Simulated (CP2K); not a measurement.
# NEXAFS of ethanol from linear-response TDDFT, part 2 of 2

Wanted: line positions and strengths at the C K and O K edges of ethanol.

CP2K 2026.2; core excitations of ethanol by linear-response TDDFT with core-valence separation.

So far. Step 2 (Relaxing the start structure): The optimisation converged. Bond lengths (Å): C1–C2 1.523, C2–O3 1.442, C–H 1.098 to 1.104, O–H 0.973. Step 4 (GW2X correction, C K edge): Against PBEh(45%) in aug-cc-pVDZ, the leading lines move by +6.48 eV (C1, to 289.99) and +6.49 eV (C2, to 291.30).

## Step 5: O K edge, PBEh(45%), aug-cc-pVDZ

Level of this step: core excitations by linear-response TDDFT with core-valence separation, all-electron GAPW, PBEh(45%) (CP2K).

One atom of each bonding pattern is excited: O3 (bonded to C and H).

run.inp reads:

```
&GLOBAL
  PROJECT mol
  RUN_TYPE ENERGY
  PRINT_LEVEL LOW
  PREFERRED_DIAG_LIBRARY SCALAPACK
&END GLOBAL
&FORCE_EVAL
  &DFT
    BASIS_SET_FILE_NAME EMSL_BASIS_SETS
    POTENTIAL_FILE_NAME POTENTIAL
    AUTO_BASIS RI_XAS MEDIUM
    CHARGE 0
    &MGRID
      CUTOFF 300
      REL_CUTOFF 50
      NGRIDS 5
    &END MGRID
    &QS
      METHOD GAPW
    &END QS
    &POISSON
      PERIODIC NONE
      PSOLVER WAVELET
    &END POISSON
    &SCF
      SCF_GUESS RESTART
      EPS_SCF 1.0E-07
      MAX_SCF 60
    &END SCF
    &XC
      &XC_FUNCTIONAL
        &HYB_GGA_XC_PBEH
          _BETA 0.45
        &END HYB_GGA_XC_PBEH
      &END XC_FUNCTIONAL
      &HF
        FRACTION 0.45
        &MEMORY
          MAX_MEMORY 3000
        &END MEMORY
      &END HF
    &END XC
    &XAS_TDP
      &DONOR_STATES
        DEFINE_EXCITED BY_INDEX
        ATOM_LIST 3
        STATE_TYPES 1s
        N_SEARCH 3
        LOCALIZE
      &END DONOR_STATES
      TAMM_DANCOFF T
      N_EXCITED 30
      GRID O 150 200
      &KERNEL
        RI_REGION 3
        &XC_FUNCTIONAL
          &HYB_GGA_XC_PBEH
            _BETA 0.45
          &END HYB_GGA_XC_PBEH
        &END XC_FUNCTIONAL
        &EXACT_EXCHANGE
          FRACTION 0.45
        &END EXACT_EXCHANGE
      &END KERNEL
    &END XAS_TDP
    &LOCALIZE
    &END LOCALIZE
  &END DFT
  &SUBSYS
    &CELL
      ABC 12 12 12
      PERIODIC NONE
    &END CELL
    &TOPOLOGY
      &CENTER_COORDINATES
      &END CENTER_COORDINATES
    &END TOPOLOGY
    &COORD
      C    -0.876320    0.219085    0.191377
      C     0.394199   -0.349256   -0.425977
      O     1.575249    0.386730   -0.049696
      H    -1.758747   -0.350267   -0.135382
      H    -1.011237    1.269056   -0.100045
      H    -0.836272    0.168846    1.289993
      H     0.510786   -1.416927   -0.169071
      H     0.359030   -0.279190   -1.521400
      H     1.643312    0.351924    0.920201
    &END COORD
    &KIND C
      BASIS_SET aug-cc-pVDZ
      POTENTIAL ALL
    &END KIND
    &KIND O
      BASIS_SET aug-cc-pVDZ
      POTENTIAL ALL
    &END KIND
    &KIND H
      BASIS_SET aug-cc-pVDZ
      POTENTIAL ALL
    &END KIND
  &END SUBSYS
&END FORCE_EVAL
```

The run is started by

```bash
$ OMP_NUM_THREADS=2 cp2k.psmp -i run.inp -o run.out
```

Numbers of over 12 decimals in the logs are rounded to 6 here.

What it wrote:

```text
 [... SCF ...]
 Total energy:                                              -154.896761
 [...]
  # Start of calculations for donor state of type 1s for atom   3 of kind O
    The following localized MO(s) have been associated with the donor state(s)
    based on the overlap with the components of a minimal STO basis:
                                             Spin   MO index     overlap(sum)
                                                1          1          0.99732
    The next best overlap for spin 1 is 0.00000 for MO with index    1
    Mulliken population analysis retricted to the associated MO(s) yields:
                                                  Spin  MO index     charge
                                                     1         1      0.998
    Calculations done:
    First singlet XAS excitation energy (eV):                530.061798
  !===========================================================================!
  !     End of TDDFPT driven X-rays absorption spectroscopy calculations      !
  !===========================================================================!
 ENERGY| Total FORCE_EVAL ( QS ) energy [hartree]           -154.896761
```

Wall time 9.3 s (2 threads of Arm Neoverse V2, shared host); peak memory 1.2 GiB; 15 s of CPU time.

123 basis functions. The leading line of an atom is its first one with 35 % of the strongest within 2.5 eV of its lowest line over the strength cut. The first lines with a strength over 0.0015, states within 0.01 eV together:

| atom | energy (eV) | states | strength, one atom |
| --- | --- | --- | --- |
| O3 (bonded to C and H) | 530.06 | 1 | 0.0167 |
|  | 531.73 | 1 | 0.0108 |
|  | 532.05 | 1 | 0.0078 |
|  | 532.16 | 1 | 0.0040 |
|  | 532.45 | 1 | 0.0168 |
|  | 532.89 | 1 | 0.0081 |
|  | 533.27 | 1 | 0.0017 |

On this uncorrected scale the thresholds (GW2X ionisation energy less its shift, from the run below) lie at O3 533.0 eV; lines above them are discretised continuum.

Broadened with Gaussians of full width 0.5 eV, alike atoms added (oscillator strength per eV; rows of zeros left out):

```
E (eV)    sum
529.50  0.001
529.75  0.011
530.00  0.030
530.25  0.021
530.50  0.004
531.25  0.002
531.50  0.012
531.75  0.027
532.00  0.032
532.25  0.038
532.50  0.037
532.75  0.024
533.00  0.017
533.25  0.008
533.50  0.007
533.75  0.018
534.00  0.032
534.25  0.024
534.50  0.009
534.75  0.006
535.00  0.007
535.25  0.008
535.50  0.009
535.75  0.009
536.00  0.010
536.25  0.008
536.50  0.003
536.75  0.002
537.00  0.003
537.25  0.002
537.50  0.004
537.75  0.006
538.00  0.003
538.25  0.001
538.50  0.001
538.75  0.002
539.00  0.001
539.25  0.003
539.50  0.009
539.75  0.010
540.00  0.011
540.25  0.016
540.50  0.015
540.75  0.009
```

## Step 6: GW2X correction, O K edge

Changed: GW2X switched on. The orbitals of the earlier run with this functional and basis are copied in, so most of the SCF is skipped.

run.inp: that of step 5 with these lines changed.

```diff
@@ -64,2 +64,4 @@
       &END KERNEL
+      &GW2X
+      &END GW2X
     &END XAS_TDP
```

What it wrote:

```text
 [... SCF ...]
 Total energy:                                              -154.896761
 [...]
  # Start of calculations for donor state of type 1s for atom   3 of kind O
    The following localized MO(s) have been associated with the donor state(s)
    based on the overlap with the components of a minimal STO basis:
                                             Spin   MO index     overlap(sum)
                                                1          1          0.99732
[...]
4                        0.000028
      Final GW2X shift for this donor MO (eV):   5.448994
    Calculations done:
    First singlet XAS excitation energy (eV):                535.510793
    Ionization potentials for XPS (GW2X):                    538.432939
  !===========================================================================!
  !     End of TDDFPT driven X-rays absorption spectroscopy calculations      !
  !===========================================================================!
 ENERGY| Total FORCE_EVAL ( QS ) energy [hartree]           -154.096947
```

Run time: 9.9 s. Hardware: 2 threads; peak memory 1.2 GiB; 16 s of CPU time.

The closing ENERGY line (-154.097 Ha) differs from the SCF total energy (-154.897 Ha); it is printed after the GW2X step and isn't used here.

Against PBEh(45%) in aug-cc-pVDZ, the leading line moves by +5.45 eV, to 535.51 eV.

```csv
atom,GW2X shift (eV),core ionisation energy (eV),leading line (eV),term value (eV)
O3,5.45,538.43,535.51,2.92
```

## Step 7: Another functional, C K edge

Changed: functional from PBEh(45%) to BHandHLYP.

run.inp reads:

```
&GLOBAL
  PROJECT mol
  RUN_TYPE ENERGY
  PRINT_LEVEL LOW
  PREFERRED_DIAG_LIBRARY SCALAPACK
&END GLOBAL
&FORCE_EVAL
  &DFT
    BASIS_SET_FILE_NAME EMSL_BASIS_SETS
    POTENTIAL_FILE_NAME POTENTIAL
    AUTO_BASIS RI_XAS MEDIUM
    CHARGE 0
    &MGRID
      CUTOFF 300
      REL_CUTOFF 50
      NGRIDS 5
    &END MGRID
    &QS
      METHOD GAPW
    &END QS
    &POISSON
      PERIODIC NONE
      PSOLVER WAVELET
    &END POISSON
    &SCF
      SCF_GUESS ATOMIC
      EPS_SCF 1.0E-07
      MAX_SCF 60
    &END SCF
    &XC
      &XC_FUNCTIONAL
        &HYB_GGA_XC_BHANDHLYP
        &END HYB_GGA_XC_BHANDHLYP
      &END XC_FUNCTIONAL
      &HF
        FRACTION 0.5
        &MEMORY
          MAX_MEMORY 3000
        &END MEMORY
      &END HF
    &END XC
    &XAS_TDP
      &DONOR_STATES
        DEFINE_EXCITED BY_INDEX
        ATOM_LIST 1 2
        STATE_TYPES 1s 1s
        N_SEARCH 3
        LOCALIZE
      &END DONOR_STATES
      TAMM_DANCOFF T
      N_EXCITED 30
      GRID C 150 200
      &KERNEL
        RI_REGION 3
        &XC_FUNCTIONAL
          &HYB_GGA_XC_BHANDHLYP
          &END HYB_GGA_XC_BHANDHLYP
        &END XC_FUNCTIONAL
        &EXACT_EXCHANGE
          FRACTION 0.5
        &END EXACT_EXCHANGE
      &END KERNEL
    &END XAS_TDP
    &LOCALIZE
    &END LOCALIZE
  &END DFT
  &SUBSYS
    &CELL
      ABC 12 12 12
      PERIODIC NONE
    &END CELL
    &TOPOLOGY
      &CENTER_COORDINATES
      &END CENTER_COORDINATES
    &END TOPOLOGY
    &COORD
      C    -0.876320    0.219085    0.191377
      C     0.394199   -0.349256   -0.425977
      O     1.575249    0.386730   -0.049696
      H    -1.758747   -0.350267   -0.135382
      H    -1.011237    1.269056   -0.100045
      H    -0.836272    0.168846    1.289993
      H     0.510786   -1.416927   -0.169071
      H     0.359030   -0.279190   -1.521400
      H     1.643312    0.351924    0.920201
    &END COORD
    &KIND C
      BASIS_SET aug-cc-pVDZ
      POTENTIAL ALL
    &END KIND
    &KIND O
      BASIS_SET aug-cc-pVDZ
      POTENTIAL ALL
    &END KIND
    &KIND H
      BASIS_SET aug-cc-pVDZ
      POTENTIAL ALL
    &END KIND
  &END SUBSYS
&END FORCE_EVAL
```

What it wrote:

```text
 [... SCF ...]
 Total energy:                                              -154.967348
 [...]
  # Start of calculations for donor state of type 1s for atom   1 of kind C
    The following localized MO(s) have been associated with the donor state(s)
    based on the overlap with the components of a minimal STO basis:
                                             Spin   MO index     overlap(sum)
                                                1          3          0.99128
[...]
Mulliken population analysis retricted to the associated MO(s) yields:
                                                  Spin  MO index     charge
                                                     1         2      0.992
    Calculations done:
    First singlet XAS excitation energy (eV):                286.873610
  !===========================================================================!
  !     End of TDDFPT driven X-rays absorption spectroscopy calculations      !
  !===========================================================================!
 ENERGY| Total FORCE_EVAL ( QS ) energy [hartree]           -154.967348
```

The job ended after 33 s (2 threads; peak memory 1.2 GiB; 56 s of CPU time).

Against PBEh(45%) in aug-cc-pVDZ, the leading line moves by +2.06 eV, to 286.87 eV; the strength of C2's goes from 0.0200 to 0.0234. For C1 the rule picks another line of the list in the two runs, so no shift is given.

## Step 8: GW2X on another functional, C K edge

Changed: functional from PBEh(45%) to BHandHLYP and GW2X switched on. The orbitals of the earlier run with this functional and basis are copied in, so most of the SCF is skipped.

run.inp reads:

```
&GLOBAL
  PROJECT mol
  RUN_TYPE ENERGY
  PRINT_LEVEL LOW
  PREFERRED_DIAG_LIBRARY SCALAPACK
&END GLOBAL
&FORCE_EVAL
  &DFT
    BASIS_SET_FILE_NAME EMSL_BASIS_SETS
    POTENTIAL_FILE_NAME POTENTIAL
    AUTO_BASIS RI_XAS MEDIUM
    CHARGE 0
    &MGRID
      CUTOFF 300
      REL_CUTOFF 50
      NGRIDS 5
    &END MGRID
    &QS
      METHOD GAPW
    &END QS
    &POISSON
      PERIODIC NONE
      PSOLVER WAVELET
    &END POISSON
    &SCF
      SCF_GUESS RESTART
      EPS_SCF 1.0E-07
      MAX_SCF 60
    &END SCF
    &XC
      &XC_FUNCTIONAL
        &HYB_GGA_XC_BHANDHLYP
        &END HYB_GGA_XC_BHANDHLYP
      &END XC_FUNCTIONAL
      &HF
        FRACTION 0.5
        &MEMORY
          MAX_MEMORY 3000
        &END MEMORY
      &END HF
    &END XC
    &XAS_TDP
      &DONOR_STATES
        DEFINE_EXCITED BY_INDEX
        ATOM_LIST 1 2
        STATE_TYPES 1s 1s
        N_SEARCH 3
        LOCALIZE
      &END DONOR_STATES
      TAMM_DANCOFF T
      N_EXCITED 30
      GRID C 150 200
      &KERNEL
        RI_REGION 3
        &XC_FUNCTIONAL
          &HYB_GGA_XC_BHANDHLYP
          &END HYB_GGA_XC_BHANDHLYP
        &END XC_FUNCTIONAL
        &EXACT_EXCHANGE
          FRACTION 0.5
        &END EXACT_EXCHANGE
      &END KERNEL
      &GW2X
      &END GW2X
    &END XAS_TDP
    &LOCALIZE
    &END LOCALIZE
  &END DFT
  &SUBSYS
    &CELL
      ABC 12 12 12
      PERIODIC NONE
    &END CELL
    &TOPOLOGY
      &CENTER_COORDINATES
      &END CENTER_COORDINATES
    &END TOPOLOGY
    &COORD
      C    -0.876320    0.219085    0.191377
      C     0.394199   -0.349256   -0.425977
      O     1.575249    0.386730   -0.049696
      H    -1.758747   -0.350267   -0.135382
      H    -1.011237    1.269056   -0.100045
      H    -0.836272    0.168846    1.289993
      H     0.510786   -1.416927   -0.169071
      H     0.359030   -0.279190   -1.521400
      H     1.643312    0.351924    0.920201
    &END COORD
    &KIND C
      BASIS_SET aug-cc-pVDZ
      POTENTIAL ALL
    &END KIND
    &KIND O
      BASIS_SET aug-cc-pVDZ
      POTENTIAL ALL
    &END KIND
    &KIND H
      BASIS_SET aug-cc-pVDZ
      POTENTIAL ALL
    &END KIND
  &END SUBSYS
&END FORCE_EVAL
```

What it wrote:

```text
 [... SCF ...]
 Total energy:                                              -154.967348
 [...]
  # Start of calculations for donor state of type 1s for atom   1 of kind C
    The following localized MO(s) have been associated with the donor state(s)
    based on the overlap with the components of a minimal STO basis:
                                             Spin   MO index     overlap(sum)
                                                1          3          0.99128
[...]
3                        0.007762
      Final GW2X shift for this donor MO (eV):   4.041432
    Calculations done:
    First singlet XAS excitation energy (eV):                290.915043
    Ionization potentials for XPS (GW2X):                    293.673471
  !===========================================================================!
  !     End of TDDFPT driven X-rays absorption spectroscopy calculations      !
  !===========================================================================!
 ENERGY| Total FORCE_EVAL ( QS ) energy [hartree]           -154.096728
```

The job ended after 13 s (2 threads; peak memory 1.2 GiB; 22 s of CPU time).

The closing ENERGY line (-154.097 Ha) differs from the SCF total energy (-154.967 Ha); it is printed after the GW2X step and isn't used here.

Against PBEh(45%) in aug-cc-pVDZ, the leading line moves by +6.11 eV, to 290.92 eV. For C1 the rule picks another line of the list in the two runs, so no shift is given.

```
atom  GW2X shift (eV)  core ionisation energy (eV)  leading line (eV)  term value (eV)
  C1             4.03                       292.23             290.40             1.83
  C2             4.04                       293.67             290.92             2.75
```

## Step 9: Another basis, C K edge

Changed: basis from aug-cc-pVDZ to 6-311G**.

run.inp reads:

```
&GLOBAL
  PROJECT mol
  RUN_TYPE ENERGY
  PRINT_LEVEL LOW
  PREFERRED_DIAG_LIBRARY SCALAPACK
&END GLOBAL
&FORCE_EVAL
  &DFT
    BASIS_SET_FILE_NAME EMSL_BASIS_SETS
    POTENTIAL_FILE_NAME POTENTIAL
    AUTO_BASIS RI_XAS MEDIUM
    CHARGE 0
    &MGRID
      CUTOFF 300
      REL_CUTOFF 50
      NGRIDS 5
    &END MGRID
    &QS
      METHOD GAPW
    &END QS
    &POISSON
      PERIODIC NONE
      PSOLVER WAVELET
    &END POISSON
    &SCF
      SCF_GUESS ATOMIC
      EPS_SCF 1.0E-07
      MAX_SCF 60
    &END SCF
    &XC
      &XC_FUNCTIONAL
        &HYB_GGA_XC_PBEH
          _BETA 0.45
        &END HYB_GGA_XC_PBEH
      &END XC_FUNCTIONAL
      &HF
        FRACTION 0.45
        &MEMORY
          MAX_MEMORY 3000
        &END MEMORY
      &END HF
    &END XC
    &XAS_TDP
      &DONOR_STATES
        DEFINE_EXCITED BY_INDEX
        ATOM_LIST 1 2
        STATE_TYPES 1s 1s
        N_SEARCH 3
        LOCALIZE
      &END DONOR_STATES
      TAMM_DANCOFF T
      N_EXCITED 30
      GRID C 150 200
      &KERNEL
        RI_REGION 3
        &XC_FUNCTIONAL
          &HYB_GGA_XC_PBEH
            _BETA 0.45
          &END HYB_GGA_XC_PBEH
        &END XC_FUNCTIONAL
        &EXACT_EXCHANGE
          FRACTION 0.45
        &END EXACT_EXCHANGE
      &END KERNEL
    &END XAS_TDP
    &LOCALIZE
    &END LOCALIZE
  &END DFT
  &SUBSYS
    &CELL
      ABC 12 12 12
      PERIODIC NONE
    &END CELL
    &TOPOLOGY
      &CENTER_COORDINATES
      &END CENTER_COORDINATES
    &END TOPOLOGY
    &COORD
      C    -0.876320    0.219085    0.191377
      C     0.394199   -0.349256   -0.425977
      O     1.575249    0.386730   -0.049696
      H    -1.758747   -0.350267   -0.135382
      H    -1.011237    1.269056   -0.100045
      H    -0.836272    0.168846    1.289993
      H     0.510786   -1.416927   -0.169071
      H     0.359030   -0.279190   -1.521400
      H     1.643312    0.351924    0.920201
    &END COORD
    &KIND C
      BASIS_SET 6-311G**
      POTENTIAL ALL
    &END KIND
    &KIND O
      BASIS_SET 6-311G**
      POTENTIAL ALL
    &END KIND
    &KIND H
      BASIS_SET 6-311G**
      POTENTIAL ALL
    &END KIND
  &END SUBSYS
&END FORCE_EVAL
```

What it wrote:

```text
 [... SCF ...]
 Total energy:                                              -154.914596
 [...]
  # Start of calculations for donor state of type 1s for atom   1 of kind C
    The following localized MO(s) have been associated with the donor state(s)
    based on the overlap with the components of a minimal STO basis:
                                             Spin   MO index     overlap(sum)
                                                1          3          0.99972
[...]
Mulliken population analysis retricted to the associated MO(s) yields:
                                                  Spin  MO index     charge
                                                     1         2      1.000
    Calculations done:
    First singlet XAS excitation energy (eV):                285.045618
  !===========================================================================!
  !     End of TDDFPT driven X-rays absorption spectroscopy calculations      !
  !===========================================================================!
 ENERGY| Total FORCE_EVAL ( QS ) energy [hartree]           -154.914596
```

Run time: 23 s. Hardware: 2 threads; peak memory 1.1 GiB; 37 s of CPU time.

Against PBEh(45%) in aug-cc-pVDZ, the leading line moves by +0.24 eV, to 285.05 eV; the strength of C2's goes from 0.0200 to 0.0347. For C1 the rule picks another line of the list in the two runs, so no shift is given. The next line of C2 over the strength cut lies 0.96 eV higher, against 0.80.

```
                       atom  energy (eV)  states  strength, one atom
   C1 (bonded to C and 3 H)       283.90       1              0.0129
                                  284.63       1              0.0392
                                  284.87       1              0.0363
                                  285.68       1              0.0034
C2 (bonded to C, O and 2 H)       285.05       1              0.0347
                                  286.01       1              0.0390
                                  286.10       1              0.0240
                                  287.00       1              0.0072
```

## Step 10: The C K edge level by level

```
           level  exact exchange (%)  C1 (eV)  C2 (eV)
       PBEh(45%)                  45   283.51   284.81
       BHandHLYP                  50  286.38*   286.87
PBEh(45%) + GW2X                  45   289.99   291.30
BHandHLYP + GW2X                  50  290.40*   290.92
```

Leading lines; a star marks one with a weaker line over the strength cut below it.

## Step 11: The O K edge level by level

| level | exact exchange (%) | O3 (eV) |
| --- | --- | --- |
| PBEh(45%) | 45 | 530.06 |
| PBEh(45%) + GW2X | 45 | 535.51 |

Leading lines.

## Step 12: Outcome

| Quantity | Value |
| --- | --- |
| C 1s ionisation energy, PBEh(45%) + GW2X | C1 292.20 and C2 293.62 eV |
| O 1s ionisation energy, PBEh(45%) + GW2X | O3 538.43 eV |
| C K edge, leading lines, PBEh(45%) + GW2X | C1 289.99 eV and C2 291.30 eV |
| O K edge, leading lines, PBEh(45%) + GW2X | O3 535.51 eV |

At PBEh(45%) + GW2X the leading lines run from C1 (bonded to C and 3 H) to C2 (bonded to C, O and 2 H) over 1.31 eV. Lines are vertical, at one geometry, with no vibrational structure. GW2X ionisation energies and lines can be off by 1 to 2 eV either way, and a good line position may hide errors that cancel. These values hold no scalar relativity, about 0.1 eV for C 1s. Rydberg lines, and the discretised continuum above threshold, depend on the basis and the box.

[Banner, clock and machine lines of the logs are left out without a mark of their own.]

[Logs are printed without paths, hosts, clocks, repeated set-up lines and the standing remarks that a program may print on its own settings, such as how far it seeks lower states.]

[Hosts, paths, dates, database ids (printed as entryN), source tags and the programs' standing remarks are cut or masked in the printed files.]
